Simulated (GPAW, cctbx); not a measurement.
# What do these deviations say about the bonding?

SiO2, P4_2/mnm (no. 136), a = 4.2493 Å, b = 4.2493 Å, c = 2.7032 Å, α = 90.00°, β = 90.00°, γ = 90.00°.

| atom | mult. | x | y | z |
| --- | --- | --- | --- | --- |
| Si1 | 2 | 0 | 0 | 0 |
| O1 | 4 | 0.3068 | 0.3068 | 0 |

The structure was built from the rutile structure type, with a starting volume within about 10 % of a database entry's, and then relaxed; it need not be the stable form.

Absolute values of the static structure factors of the conventional cell from DFT (PBE, GPAW) against free spherical atoms, in electrons:

| hkl | d (Å) | free atoms | crystal |
| --- | --- | --- | --- |
| 110 | 3.005 | 23.81 | 23.76 |
| 101 | 2.281 | 11.33 | 10.82 |
| 200 | 2.125 | 3.02 | 2.27 |
| 111 | 2.010 | 16.86 | 17.81 |
| 210 | 1.900 | 11.25 | 11.89 |
| 211 | 1.555 | 19.98 | 20.12 |
| 220 | 1.502 | 24.13 | 24.22 |
| 002 | 1.352 | 28.11 | 28.18 |
| 310 | 1.344 | 10.91 | 10.78 |
| 221 | 1.313 | 5.46 | 5.55 |

**Question.** Which way does charge move, and which reflections show it best?

Project each element's phase sum on the total phase. |F| rises if density moves to atoms that scatter in phase and falls if it moves to atoms that scatter against it; the rule is for low angles, since changes of shape take over beyond. Where all elements are in phase the terms compete, and the compactness of the donor's and the acceptor's density matters too.

| hkl | Si in phase | O in phase | change (e) | (%) |
| --- | --- | --- | --- | --- |
| 110 | +2.0 | +0.5 | -0.05 | -0.2 |
| 101 | +2.0 | -1.4 | -0.51 | -4.5 |
| 200 | +2.0 | -3.0 | -0.74 | -24.7 |
| 111 | 0.0 | +3.5 | +0.95 | +5.7 |
| 210 | 0.0 | +2.5 | +0.64 | +5.7 |
| 211 | +2.0 | +1.1 | +0.14 | +0.7 |
| 220 | +2.0 | +2.3 | +0.09 | +0.4 |
| 002 | +2.0 | +4.0 | +0.07 | +0.2 |

Low-angle reflections that set elements apart and change by more than 0.05 e: 101, 200, 111 and 210 (110 hardly moves and tells little). The signs fit a gain of density on O and a loss on Si. The best witness is 200, -24.7 %, where O enters with -3.0. The real-space density agrees: Voronoi charges Si +0.42, O -0.21 e. The shortest bond, Si–O, has Δρ = +0.18 e/Å³ at its midpoint, on a slope that rises towards one atom.

What the underlying runs cost (SiO2), on shared hosts:

| program | run | level | atoms | k-mesh | cutoff | hardware | wall time |
| --- | --- | --- | --- | --- | --- | --- | --- |
| GPAW | relaxation | PBE | 6 | 5×4×4 | 900 eV | 4 MPI ranks of Intel Xeon Platinum 8488C (Sapphire Rapids) | 46 s |
| GPAW | SCF and density | PBE | 6 | 7×5×5 | 550 eV | 4 MPI ranks of Intel Xeon Platinum 8488C (Sapphire Rapids) | 8.5 s |
| cctbx | structure factors | – | – | – | – | 1 thread of Intel Xeon Platinum 8488C (Sapphire Rapids) | 0.23 s |

Each time is that of one step. Some steps read the files of earlier runs, which need not all be listed here.
